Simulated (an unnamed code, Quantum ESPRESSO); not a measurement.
# BeTe(110), 5 layers: simulated STM images, part 2 of 5

Wanted: constant-height and constant-current maps of BeTe(110), 5 layers.

Quantum ESPRESSO 7.5; plane-wave DFT, PBEsol, GBRV ultrasoft pseudopotentials; geometry and cross-check by the unnamed code with PAW datasets.

So far. Step 2 (Relaxation with the unnamed code): The relaxation lowers the energy by 107 meV an atom. Held were the atoms numbered 5 and 6; the forces quoted are those on the free ones.

### Step 3. Ground state

Both faces are alike, so no dipole correction is needed.

Level of this step: plane-wave DFT, PBEsol, GBRV ultrasoft pseudopotentials (Quantum ESPRESSO 7.5).

File scf.in:

```
&control
  prefix = 'scf'
  outdir = './out'
  pseudo_dir = './pseudo'
  calculation = 'scf'
  tprnfor = .true.
/
&system
  ibrav = 0
  nat = 10
  ntyp = 2
  ecutwfc = 40
  ecutrho = 200
  occupations = 'smearing'
  smearing = 'gaussian'
  degauss = 0.01
/
&electrons
  conv_thr = 1e-07
  mixing_beta = 0.4
  electron_maxstep = 120
  mixing_mode = 'local-TF'
/
ATOMIC_SPECIES
  Be  9.0122  be_pbesol_v1.4.uspp.F.UPF
  Te  127.6000  te_pbesol_v1.uspp.F.UPF
CELL_PARAMETERS angstrom
  5.66000000000000 0.00000000000000 0.00000000000000
  0.00000000000000 4.00222438150000 0.00000000000000
  0.00000000000000 0.00000000000000 24.00444876300000
ATOMIC_POSITIONS crystal
  Be  0.068220484343 -0.000000000000 0.353531521400
  Te  0.266329227729 0.500000000000 0.327039621704
  Be  0.494833212809 0.500000000000 0.414328036960
  Te  0.745729301833 -0.000000000000 0.416875994726
  Be  0.000000000000 0.000000000000 0.500000000000
  Te  0.250000000000 0.500000000000 0.500000000000
  Be  0.494833212809 0.500000000000 0.585671963040
  Te  0.745729301833 -0.000000000000 0.583124005274
  Be  0.068220484343 0.000000000000 0.646468478600
  Te  0.266329227729 0.500000000000 0.672960378296
K_POINTS automatic
  4 6 1 0 0 0
```

Run with:

```sh
$ OMP_NUM_THREADS=1 mpirun -n 4 pw.x -nk 2 -in scf.in > scf.out
```

What it wrote:

```text
Program PWSCF v.7.5 starts
[citation notice left out]

     Parallel version (MPI & OpenMP), running on       4 processor cores
     Number of MPI processes:                 4
     Threads/MPI process:                     1

     MPI processes distributed on     1 nodes
[...]
Current dimensions of program PWSCF are:
     Max number of different atomic species (ntypx) = 10
     Max number of k-points (npk) =  40000
     Max angular momentum in pseudopotentials (lmaxx) =  4
     Message from routine setup:
     using ibrav=0 with symmetry is DISCOURAGED, use correct ibrav instead

     K-points division:     npool     =       2
     R & G space division:  proc/nbgrp/npool/nimage =       2
     Subspace diagonalization in iterative solution of the eigenvalue problem:
     a serial algorithm will be used

     Parallelization info
     --------------------
     sticks:   dense  smooth     PW     G-vecs:    dense   smooth      PW
     Min         645     518    151                87591    62744    9885
     Max         646     519    152                87596    62763    9888
     Sum        1291    1037    303               175187   125507   19773

     Using Slab Decomposition

     bravais-lattice index     =            0
     lattice parameter (alat)  =      10.6958  a.u.
     unit-cell volume          =    3669.4942 (a.u.)^3
     number of atoms/cell      =           10
     number of atomic types    =            2
     number of electrons       =        50.00
     number of Kohn-Sham states=           30
     kinetic-energy cutoff     =      40.0000  Ry
     charge density cutoff     =     200.0000  Ry
     scf convergence threshold =      1.0E-07
     mixing beta               =       0.4000
     number of iterations used =            8  local-TF  mixing
     Exchange-correlation= SLA  PW   PSX  PSC
                           (   1   4  10   8   0   0   0)

     celldm(1)=  10.695850  celldm(2)=   0.000000  celldm(3)=   0.000000
     celldm(4)=   0.000000  celldm(5)=   0.000000  celldm(6)=   0.000000

     crystal axes: (cart. coord. in units of alat)
               a(1) = (   1.000000   0.000000   0.000000 )
               a(2) = (   0.000000   0.707107   0.000000 )
               a(3) = (   0.000000   0.000000   4.241069 )

     reciprocal axes: (cart. coord. in units 2 pi/alat)
               b(1) = (  1.000000  0.000000  0.000000 )
               b(2) = (  0.000000  1.414214  0.000000 )
               b(3) = (  0.000000  0.000000  0.235790 )

     PseudoPot. # 1 for Be read from file:
     ./pseudo/be_pbesol_v1.4.uspp.F.UPF
     Pseudo is Ultrasoft, Zval =  4.0
     Generated by new atomic code, or converted to UPF format
     Using radial grid of  769 points,  6 beta functions with:
                l(1) =   0
                l(2) =   0
                l(3) =   0
                l(4) =   1
                l(5) =   1
                l(6) =   2
     Q(r) pseudized with 10 coefficients,  rinner =    1.000   1.000   1.000
                                                       1.000   1.000

     PseudoPot. # 2 for Te read from file:
     ./pseudo/te_pbesol_v1.uspp.F.UPF
     Pseudo is Ultrasoft + core correction, Zval =  6.0
     Generated by new atomic code, or converted to UPF format
     Using radial grid of  891 points,  5 beta functions with:
                l(1) =   0
                l(2) =   0
                l(3) =   1
                l(4) =   1
                l(5) =   2
     Q(r) pseudized with  6 coefficients,  rinner =    1.800   1.800   1.800
                                                       1.800   1.800

     atomic species   valence    mass     pseudopotential
     Be                4.00     9.01220     Be( 1.00)
     Te                6.00   127.60000     Te( 1.00)

      4 Sym. Ops. (no inversion) found

   Cartesian axes

     site n.     atom                  positions (alat units)
         1        Be     tau(   1) = (   0.0682205   0.0000000   1.4993515  )
         2        Te     tau(   2) = (   0.2663292   0.3535534   1.3869975  )
         3        Be     tau(   3) = (   0.4948332   0.3535534   1.7571937  )
         4        Te     tau(   4) = (   0.7457293   0.0000000   1.7679997  )
         5        Be     tau(   5) = (   0.0000000   0.0000000   2.1205343  )
         6        Te     tau(   6) = (   0.2500000   0.3535534   2.1205343  )
         7        Be     tau(   7) = (   0.4948332   0.3535534   2.4838750  )
         8        Te     tau(   8) = (   0.7457293   0.0000000   2.4730690  )
         9        Be     tau(   9) = (   0.0682205   0.0000000   2.7417172  )
        10        Te     tau(  10) = (   0.2663292   0.3535534   2.8540712  )

     number of k points=    12  Gaussian smearing, width (Ry)=  0.0100
                       cart. coord. in units 2pi/alat
        k(    1) = (   0.0000000   0.0000000   0.0000000), wk =   0.0833333
        k(    2) = (   0.0000000   0.2357023   0.0000000), wk =   0.1666667
        k(    3) = (   0.0000000   0.4714045   0.0000000), wk =   0.1666667
        k(    4) = (   0.0000000  -0.7071068   0.0000000), wk =   0.0833333
        k(    5) = (   0.2500000   0.0000000   0.0000000), wk =   0.1666667
        k(    6) = (   0.2500000   0.2357023   0.0000000), wk =   0.3333333
        k(    7) = (   0.2500000   0.4714045   0.0000000), wk =   0.3333333
        k(    8) = (   0.2500000  -0.7071068   0.0000000), wk =   0.1666667
        k(    9) = (  -0.5000000   0.0000000   0.0000000), wk =   0.0833333
        k(   10) = (  -0.5000000   0.2357023   0.0000000), wk =   0.1666667
        k(   11) = (  -0.5000000   0.4714045   0.0000000), wk =   0.1666667
        k(   12) = (  -0.5000000  -0.7071068   0.0000000), wk =   0.0833333

     Dense  grid:   175187 G-vectors     FFT dimensions: (  50,  36, 216)

     Smooth grid:   125507 G-vectors     FFT dimensions: (  45,  32, 192)

     Initial potential from superposition of free atoms

     starting charge      49.9982, renormalised to      50.0000

     negative rho (up, down):  1.971E-04 0.000E+00
     Starting wfcs are   45 randomized atomic wfcs

     Self-consistent Calculation

     iteration #  1     ecut=    40.00 Ry     beta= 0.40
     Davidson diagonalization with overlap
     ethr =  1.00E-02,  avg # of iterations =  2.2

     Threshold (ethr) on eigenvalues was too large:
     Diagonalizing with lowered threshold

     Davidson diagonalization with overlap
     ethr =  2.82E-04,  avg # of iterations =  4.4

     negative rho (up, down):  4.054E-07 0.000E+00

     total energy              =    -272.84129408 Ry
     estimated scf accuracy    <       0.16008934 Ry

     iteration #  2     ecut=    40.00 Ry     beta= 0.40
[...]
total energy              =    -272.80725383 Ry
     estimated scf accuracy    <       0.09437435 Ry

     iteration #  3     ecut=    40.00 Ry     beta= 0.40
[...]
total energy              =    -272.81790320 Ry
     estimated scf accuracy    <       0.00623078 Ry

     iteration #  4     ecut=    40.00 Ry     beta= 0.40
[...]
negative rho (up, down):  1.830E-07 0.000E+00

[...]
total energy              =    -272.81765036 Ry
     estimated scf accuracy    <       0.00386087 Ry

     iteration #  5     ecut=    40.00 Ry     beta= 0.40
[...]
negative rho (up, down):  1.515E-07 0.000E+00

[...]
total energy              =    -272.81772070 Ry
     estimated scf accuracy    <       0.00191447 Ry

     iteration #  6     ecut=    40.00 Ry     beta= 0.40
[...]
negative rho (up, down):  5.510E-04 0.000E+00

[...]
total energy              =    -272.81743463 Ry
     estimated scf accuracy    <       0.00133219 Ry

     iteration #  7     ecut=    40.00 Ry     beta= 0.40
[...]
negative rho (up, down):  7.185E-04 0.000E+00

[...]
total energy              =    -272.81759293 Ry
     estimated scf accuracy    <       0.00030205 Ry

     iteration #  8     ecut=    40.00 Ry     beta= 0.40
[...]
negative rho (up, down):  1.719E-04 0.000E+00

[...]
total energy              =    -272.81772289 Ry
     estimated scf accuracy    <       0.00019168 Ry

     iteration #  9     ecut=    40.00 Ry     beta= 0.40
[...]
negative rho (up, down):  1.245E-04 0.000E+00

[...]
total energy              =    -272.81778616 Ry
     estimated scf accuracy    <       0.00002449 Ry

     iteration # 10     ecut=    40.00 Ry     beta= 0.40
[...]
negative rho (up, down):  3.102E-05 0.000E+00

[...]
total energy              =    -272.81780649 Ry
     estimated scf accuracy    <       0.00001356 Ry

     iteration # 11     ecut=    40.00 Ry     beta= 0.40
[...]
negative rho (up, down):  7.007E-05 0.000E+00

[...]
total energy              =    -272.81781716 Ry
     estimated scf accuracy    <       0.00000365 Ry

     iteration # 12     ecut=    40.00 Ry     beta= 0.40
[...]
negative rho (up, down):  2.042E-04 0.000E+00

[...]
total energy              =    -272.81781738 Ry
     estimated scf accuracy    <       0.00000142 Ry

     iteration # 13     ecut=    40.00 Ry     beta= 0.40
[...]
negative rho (up, down):  1.725E-04 0.000E+00

[...]
total energy              =    -272.81781803 Ry
     estimated scf accuracy    <       0.00000016 Ry

     iteration # 14     ecut=    40.00 Ry     beta= 0.40
[...]
negative rho (up, down):  1.698E-04 0.000E+00

[...]
End of self-consistent calculation

          k = 0.0000 0.0000 0.0000 ( 15689 PWs)   bands (ev):

  -100.5732-100.5731-100.3572-100.3572-100.3485 -12.9124 -12.3288 -11.6338
   -11.2920 -11.2708  -5.7547  -5.1181  -4.6827  -4.5240  -3.6312  -3.4930
    -3.3047  -2.9450  -2.7983  -2.4358  -2.0595  -1.5969  -1.4010  -1.3598
    -1.0210   1.1843   1.9064   1.9649   2.5943   2.6091

          k = 0.0000 0.2357 0.0000 ( 15663 PWs)   bands (ev):

  -100.5731-100.5731-100.3572-100.3572-100.3485 -12.7474 -12.1850 -11.5273
   -11.2333 -11.2160  -5.6027  -5.0573  -4.6664  -4.4167  -4.1098  -3.6067
    -3.5427  -3.3894  -2.9882  -2.8035  -2.6086  -2.1930  -2.1751  -1.6885
    -1.5774   1.5542   2.2494   2.5976   2.6315   2.7777

          k = 0.0000 0.4714 0.0000 ( 15655 PWs)   bands (ev):

  -100.5732-100.5731-100.3572-100.3572-100.3485 -12.3028 -11.8263 -11.4075
   -11.1371 -11.0929  -5.4650  -5.3294  -5.0470  -4.7171  -4.5464  -4.2304
    -4.1225  -3.5282  -3.4736  -3.2162  -2.7947  -2.6764  -2.4607  -2.2967
    -1.7241   1.0971   1.2134   2.1734   2.2669   2.8814

          k = 0.0000-0.7071 0.0000 ( 15644 PWs)   bands (ev):

  -100.5731-100.5731-100.3572-100.3571-100.3484 -11.8388 -11.6427 -11.5682
   -11.0867 -11.0151  -5.5648  -5.5512  -5.2037  -5.1990  -5.1916  -4.2063
    -3.9903  -3.7150  -3.3433  -3.2331  -2.7854  -2.7519  -2.5482  -2.3165
    -1.8762   0.5002   1.0359   1.8500   1.9007   2.2568

          k = 0.2500 0.0000 0.0000 ( 15706 PWs)   bands (ev):

  -100.5732-100.5732-100.3572-100.3572-100.3485 -12.7350 -12.2143 -11.7026
   -11.4847 -11.4200  -5.7118  -5.5887  -4.9804  -3.9516  -3.4541  -3.4174
    -3.0769  -2.6263  -2.4227  -2.4115  -2.0345  -1.7893  -1.6414  -1.5423
    -1.3715   1.3489   2.0357   2.1303   2.4196   2.5643

          k = 0.2500 0.2357 0.0000 ( 15713 PWs)   bands (ev):

  -100.5732-100.5732-100.3572-100.3572-100.3485 -12.5801 -12.0798 -11.6204
   -11.3832 -11.3271  -5.5540  -5.5154  -4.9765  -4.0450  -3.8989  -3.7189
    -3.3772  -3.1438  -2.9808  -2.7458  -2.6559  -2.3032  -2.2325  -1.5411
    -1.4932   1.6958   2.1055   2.6539   2.8605   2.9877

[...]
the Fermi energy is    -0.3676 ev

!    total energy              =    -272.81781815 Ry
     estimated scf accuracy    <       0.00000006 Ry
     smearing contrib. (-TS)   =      -0.00000000 Ry
     internal energy E=F+TS    =    -272.81781815 Ry

     The total energy is F=E-TS. E is the sum of the following terms:
     one-electron contribution =   -1118.29486401 Ry
     hartree contribution      =     543.44120797 Ry
     xc contribution           =     -96.17174821 Ry
     ewald contribution        =     398.20758610 Ry

     convergence has been achieved in  14 iterations

     negative rho (up, down):  1.698E-04 0.000E+00

     Forces acting on atoms (cartesian axes, Ry/au):

     atom    1 type  1   force =     0.00100728    0.00000000    0.00209257
     atom    2 type  2   force =     0.00042038    0.00000000    0.00468865
     atom    3 type  1   force =    -0.00080827    0.00000000    0.00034109
     atom    4 type  2   force =    -0.00085843   -0.00000000    0.00167284
     atom    5 type  1   force =    -0.00264982    0.00000000    0.00000000
     atom    6 type  2   force =     0.00312789    0.00000000    0.00000000
     atom    7 type  1   force =    -0.00080827    0.00000000   -0.00034109
     atom    8 type  2   force =    -0.00085843    0.00000000   -0.00167284
     atom    9 type  1   force =     0.00100728    0.00000000   -0.00209257
     atom   10 type  2   force =     0.00042038    0.00000000   -0.00468865

     Total force =     0.008973     Total SCF correction =     0.000300

[...]
=------------------------------------------------------------------------------=
   JOB DONE.
=------------------------------------------------------------------------------=
```

Read from the output:

```
free energy  : -3711.8755 eV
Fermi energy : -0.3676 eV
```

By routine:

```tsv
routine	calls
PWSCF	1
electrons	1
c_bands	15
cegterg	90
h_psi	377
fftw	16044
vloc_psi	377
sum_band	15
mix_rho	15
calbec	491
add_vuspsi	377
s_psi	377
h_psi:calbec	377
ffts	1629
```

### Step 4. Potential by pp.x

The electrostatic potential (plot_num = 11) is written and averaged over planes.

File pot.in:

```
&inputpp
  prefix = 'scf'
  outdir = './out'
  filplot = 'pot.dat'
  plot_num = 11
/
```

Run with:

```sh
$ OMP_NUM_THREADS=1 mpirun -n 4 pp.x -in pot.in > pot.out
```

What it wrote:

```text
[banner, memory and clock lines left out]
Program POST-PROC v.7.5 starts

          URL

     ./out/scf.save/

     IMPORTANT: XC functional enforced from input :
     Exchange-correlation= PBESOL
                           (   1   4  10   8   0   0   0)
     Any further DFT definition will be discarded
     Please, verify this is what you really want

     negative rho (up, down):  1.698E-04 0.000E+00

     Calling punch_plot, plot_num =  11
     Writing data to file  pot.dat
     Message from routine chdens:
     namelist plot not found or invalid, exiting
```

Read from the output:

- slope of the potential above: 7.16e-5 eV/Å
- upper vacuum line continued to the top atoms, over the Fermi level: 4.692 eV
- slope of the potential below: -4.69e-5 eV/Å
- lower vacuum line continued to the bottom atoms, over the Fermi level: 4.692 eV
- vacuum level at the upper face over a Fermi level inside the gap: 4.693 eV
- vacuum level at the lower face over a Fermi level inside the gap: 4.693 eV

Electrostatic potential energy of an electron; zero at the Fermi level, which the smearing puts inside the gap. Potential energy, planar mean against z:

```tsv
z (Å)	potential energy, planar mean (eV)
0.0	4.69
0.5	4.69
1.0	4.69
1.5	4.69
2.0	4.69
2.5	4.69
3.0	4.69
3.5	4.69
4.0	4.69
4.5	4.69
5.0	4.68
5.5	4.65
6.0	4.51
6.5	3.92
7.0	2.80
7.5	9.20
8.0	10.1
8.5	1.73
9.0	-0.895
9.5	4.11
10.0	9.62
10.5	4.97
11.0	-0.0346
11.5	4.70
12.0	9.76
12.5	4.76
13.0	-0.0347
13.5	4.91
14.0	9.62
14.5	4.18
15.0	-0.881
15.5	1.65
16.0	10.1
16.5	9.26
17.0	2.83
17.5	3.91
18.0	4.51
18.5	4.65
19.0	4.68
19.5	4.69
20.0	4.69
20.5	4.69
21.0	4.69
21.5	4.69
22.0	4.69
22.5	4.69
23.0	4.69
23.5	4.69
```

The vacuum is flat to 0.1 meV/Å, so its level is well defined. Inside the slab the curve depends on the local part of the pseudopotentials; only the vacuum level has a meaning of its own.

(Continued in part 3 of 5.)

[Logs are printed without paths, hosts, clocks, repeated set-up lines and the standing remarks that a program may print on its own settings, such as how far it seeks lower states.]

[Hosts, paths, dates, database ids (printed as entryN), source tags and the programs' standing remarks are cut or masked in the printed files.]

[Maps of the electrostatic potential energy from the unnamed code leave out the sawtooth potential of an applied field or a dipole correction, so their vacuum need not be flat; planar profiles and work functions include it.]
